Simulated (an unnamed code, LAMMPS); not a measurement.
# Structural relaxation of amorphous ZrO2 at 5.36 g/cm^3 (84 atoms), part 2 of 4

Aim: bring amorphous ZrO2 at 5.36 g/cm^3 (84 atoms) to a nearby minimum of the energy and see what moves.

unnamed code; Kohn-Sham DFT, PBE, PAW (set soft_2), plane waves.

The cell: 28 Zr and 56 O. The quench rate of 50 K/ps is many orders above laboratory rates. The network of bonds at the start is that of the classical potential that made the cell. Only the Γ point is sampled in the main run, in a cell whose shortest periodic width is 10 Å.

So far. Step 3 (Single point at the start): Neighbours are counted within 2.82 Å (O-Zr).

## 4. Relaxation

With the cell held, the atoms are moved downhill towards a nearby minimum.

input.yaml

```yaml
crystal:
  lattice:
    - [10.2271, 0.0, 0.0]
    - [0.0, 10.2271, 0.0]
    - [0.0, 0.0, 10.2271]
  atoms:
    [... the 84 atom lines of step 3 ...]
kpoints:
  mp_grid: { grid: [1, 1, 1] }
hamiltonian:
  xc: pbe
scf:
  occupations: { method: fermi_dirac, width: 0.025 }
output:
  forces: true
relax:
  f_tol: 0.04
  max_steps: 250
```

Started as:

```
dft run input.yaml --threads 4 --pin off --max-ram 8192MiB --backend cpu --events-out ev --progress --plain --runs-dir out
```

Numbers of over 12 decimals in the logs are rounded to 6 here.

Output:

```text
[...]
Crystal: 84 atoms, lattice volume = 1069.689 Å³
Basis set: ecut = 420 eV, 20863 PW (Γ), exchange–correlation on 144×144×144 points (8 copies of the dense FFT grid, shifted against one another)
Bands: 420, of which v1, the nominal top of the filled ones, is band 336 counted from 1 (335 counted from 0)
Symmetry: 1 space group operations
[...]
k-points: 1
[...]
SCF iter   1: F=—  HF=-149057.148864 eV  |F-HF|=—  |Δ(HF+E_count)|=         —  Δρ=4.52e-3  dr2=2.23e-1  ethr=1.77e-3  ⟨swp⟩=5.0  Hψ=1539  notcnv=0  defer=49
[...]
SCF iter   6: F=-149057.124077 eV  HF=-149057.124059 eV  |F-HF|=1.77e-5  |Δ(HF+E_count)|=   2.29e-5  Δρ=5.64e-5  dr2=2.81e-5  ethr=5.95e-9  ⟨swp⟩=3.0  Hψ=1351  notcnv=0
SCF 1 converged in 6 iterations: F = -149057.124077 eV  dr2 = 2.81e-5
[...]
relax step   1: F+E_penalty+E_count = -149057.12407665 eV  Δ(F+E_penalty+E_count) = +0.000e0 eV  max|allowed force component| = 2.108e0 eV/Å  Δτ_max = 0.0000 Å  (6 SCF iters, dr2 threshold 4.00e-5 eV, accepted)
[...]
relax step   2: F+E_penalty+E_count = -149058.31296470 eV  Δ(F+E_penalty+E_count) = -1.189e0 eV  max|allowed force component| = 8.893e-1 eV/Å  Δτ_max = 0.1377 Å  (6 SCF iters, dr2 threshold 1.00e-4 eV, accepted)
[...]
relax step   3: F+E_penalty+E_count = -149059.33130168 eV  Δ(F+E_penalty+E_count) = -1.018e0 eV  max|allowed force component| = 3.149e-1 eV/Å  Δτ_max = 0.2000 Å  (7 SCF iters, dr2 threshold 4.94e-5 eV, accepted)
relax step   4: F+E_penalty+E_count = -149059.49920401 eV  Δ(F+E_penalty+E_count) = -1.679e-1 eV  max|allowed force component| = 1.939e-1 eV/Å  Δτ_max = 0.2000 Å  (7 SCF iters, dr2 threshold 1.24e-5 eV, accepted)
relax step   5: F+E_penalty+E_count = -149059.52130840 eV  Δ(F+E_penalty+E_count) = -2.210e-2 eV  max|allowed force component| = 8.844e-2 eV/Å  Δτ_max = 0.1676 Å  (7 SCF iters, dr2 threshold 4.71e-6 eV, accepted)
relax step   6: F+E_penalty+E_count = -149059.52489931 eV  Δ(F+E_penalty+E_count) = -3.591e-3 eV  max|allowed force component| = 1.090e-1 eV/Å  Δτ_max = 0.0428 Å  (7 SCF iters, dr2 threshold 1.63e-6 eV, accepted)
relax step   7: F+E_penalty+E_count = -149059.53155543 eV  Δ(F+E_penalty+E_count) = -6.656e-3 eV  max|allowed force component| = 9.824e-2 eV/Å  Δτ_max = 0.2000 Å  (8 SCF iters, dr2 threshold 2.47e-6 eV, accepted)
relax step   8: F+E_penalty+E_count = -149059.53507511 eV  Δ(F+E_penalty+E_count) = -3.520e-3 eV  max|allowed force component| = 1.701e-1 eV/Å  Δτ_max = 0.0265 Å  (6 SCF iters, dr2 threshold 7.84e-6 eV, accepted)
relax step   9: F+E_penalty+E_count = -149059.53984805 eV  Δ(F+E_penalty+E_count) = -4.773e-3 eV  max|allowed force component| = 6.540e-2 eV/Å  Δτ_max = 0.0562 Å  (6 SCF iters, dr2 threshold 2.35e-5 eV, accepted)
[...]
relax step  10: F+E_penalty+E_count = -149059.54180617 eV  Δ(F+E_penalty+E_count) = -1.958e-3 eV  max|allowed force component| = 2.221e-2 eV/Å  Δτ_max = 0.0287 Å  (8 SCF iters, accepted)
SCF converged after 8 iterations
Free energy (F): -149059.541806 eV
[...]
Internal energy: -149059.541806 eV  (E = F + TS)
E sigma→0 (E₀):  -149059.541806 eV
Fermi energy:    11.047706 eV
[...]
--- Forces (eV/Å), atoms counted from 1 ---
  atom   1  Zr    -0.00017523    -0.00293335    -0.00171986
  atom   2  Zr     0.00520062    -0.01685328    -0.00982933
  atom   3  Zr     0.00779757     0.00485834     0.00546155
  atom   4  Zr    -0.00490123     0.00443129     0.00306231
  atom   5  Zr     0.00589487    -0.01201050     0.01241778
  atom   6  Zr    -0.00087184    -0.01396229     0.01482619
  atom   7  Zr     0.01404359    -0.01029394    -0.01727015
  atom   8  Zr    -0.00521227     0.00574771    -0.00992456
  atom   9  Zr     0.00676555     0.00647319     0.01231738
  atom  10  Zr    -0.01202151    -0.00855074     0.00112801
  atom  11  Zr    -0.01057071    -0.00849002    -0.01281046
  atom  12  Zr    -0.00360339    -0.00300710     0.00384225
  atom  13  Zr     0.00881575    -0.00202422    -0.01449676
  atom  14  Zr     0.00210234    -0.00153688     0.00237020
[...]
atom  83  O     -0.00562880     0.00017541     0.00508658
  atom  84  O     -0.00635656     0.00992023    -0.00441346
  max |Σ_I F_I| component: 9.48e-5 eV/Å
--- Relaxed structure (10 steps of the walk, 10 accepted, 0 SCFs on fresh bases) ---
  F+E_penalty+E_count = -149059.54180617 eV   max|allowed force component| = 2.221e-2 eV/Å
  atoms:
    - { symbol: Zr, position: [0.585349, 0.054923, 0.372638] }
    - { symbol: Zr, position: [0.476320, 0.856749, 0.051327] }
    - { symbol: Zr, position: [0.873812, 0.547645, 0.999213] }
    - { symbol: Zr, position: [0.428828, 0.355647, 0.354292] }
[...]
- { symbol: O, position: [0.397722, 0.047537, 0.035718] }
```

Elapsed: 55 s, on 4 threads of AMD EPYC 9R14 (Zen 4), shared host; peak memory 1.6 GiB; 3.4 min of CPU time.

The steps of the relaxation:

| step | energy less that of the first step (eV) | largest force component (eV/Å) |
| --- | --- | --- |
| 1 | 0.0000 | 2.1082 |
| 2 | -1.1889 | 0.8893 |
| 3 | -2.2072 | 0.3149 |
| 4 | -2.3751 | 0.1939 |
| 5 | -2.3972 | 0.0884 |
| 6 | -2.4008 | 0.1090 |
| 7 | -2.4075 | 0.0982 |
| 8 | -2.4110 | 0.1701 |
| 9 | -2.4158 | 0.0654 |
| 10 | -2.4177 | 0.0222 |

The atoms that moved most (Å):

```csv
atom,dx,dy,dz,length
O52,0.444,0.010,-0.317,0.546
Zr7,-0.089,0.434,0.085,0.451
O41,-0.059,-0.327,-0.264,0.424
O69,-0.277,0.103,-0.232,0.376
O62,0.040,-0.294,0.142,0.329
O39,0.117,0.190,0.235,0.324
Zr3,0.117,0.297,0.011,0.319
O43,0.023,-0.291,-0.104,0.310
```

The relaxation changed the energy by -28.8 meV/atom, and atoms moved by 0.18 Å r.m.s., 0.55 Å at most.

## 5. Local order after relaxation

Bonds before and after, by the cutoffs listed below:

| pair | bonds before | bonds after | mean before (Å) | mean after (Å) | spread before (Å) | spread after (Å) |
| --- | --- | --- | --- | --- | --- | --- |
| O-Zr | 179 | 180 | 2.157 | 2.160 | 0.104 | 0.134 |

Density 5.36 g/cm³, 12.73 Å³ an atom.

g(r), total and by pair (bins of 0.2 Å):

```
r (Å)  total   O-O  O-Zr  Zr-Zr
 1.90   0.25  0.00  0.56   0.00
 2.10   3.31  0.00  7.44   0.00
 2.30   0.94  0.05  2.06   0.00
 2.50   0.79  1.33  0.44   0.00
 2.70   1.17  2.56  0.07   0.00
 2.90   0.90  1.90  0.13   0.00
 3.10   0.87  1.74  0.17   0.22
 3.30   0.83  1.00  0.28   2.35
 3.50   1.03  0.86  0.63   3.29
 3.70   0.90  0.60  0.91   2.08
 3.90   1.07  0.86  1.02   2.16
 4.10   1.13  1.01  1.21   1.30
 4.30   0.95  0.79  1.24   0.41
 4.50   1.00  0.48  1.70   0.26
 4.70   0.98  0.80  1.31   0.35
 4.90   1.00  0.96  1.15   0.54
```

Bonds by pair of elements; cutoffs follow the first minimum of g(r), held within bounds set by covalent radii, and pairs that aren't listed don't count as bonded:

```
pair A-B  cutoff (Å)  bonds  mean length (Å)  spread (Å)  shortest (Å)  B about A  A about B
    O-Zr        2.82    180             2.16       0.134          1.94       3.21       6.43
```

How many atoms have how many bonded neighbours:

```
element  mean  2   3   4  5   6   7
      O  3.21  2  40  14  0   0   0
     Zr  6.43  0   0   0  1  14  13
```

Bond angles (no mean is given where the spread exceeds 20°):

```
  angle  count  mean (°)  spread (°)
 O-Zr-O    493         -           -
Zr-O-Zr    206       114        16.1
```

Bond length by coordination (bonds to H left out):

```
element  coordination  atoms  mean bond length (Å)
      O             2      2                  1.97
      O             3     40                  2.13
      O             4     14                  2.23
     Zr             5      1                  2.07
     Zr             6     14                  2.13
     Zr             7     13                  2.19
```

For some of the pairs, g(r) has its first main peak near 2.7 Å (O-O), 2.1 Å (O-Zr) and 3.5 Å (Zr-Zr). With the cutoffs above, 71 % of O atoms have 3 and 50 % of Zr atoms have 6 bonded neighbours. Bonds at O atoms with 3 neighbours average 2.13 Å, against 2.23 Å at those with 4.

(Continued in part 3 of 4.)

[Logs are printed without paths, hosts, clocks, repeated set-up lines and the standing remarks that a program may print on its own settings, such as how far it seeks lower states.]

[Hosts, paths, dates, database ids (printed as entryN), source tags and the programs' standing remarks are cut or masked in the printed files.]
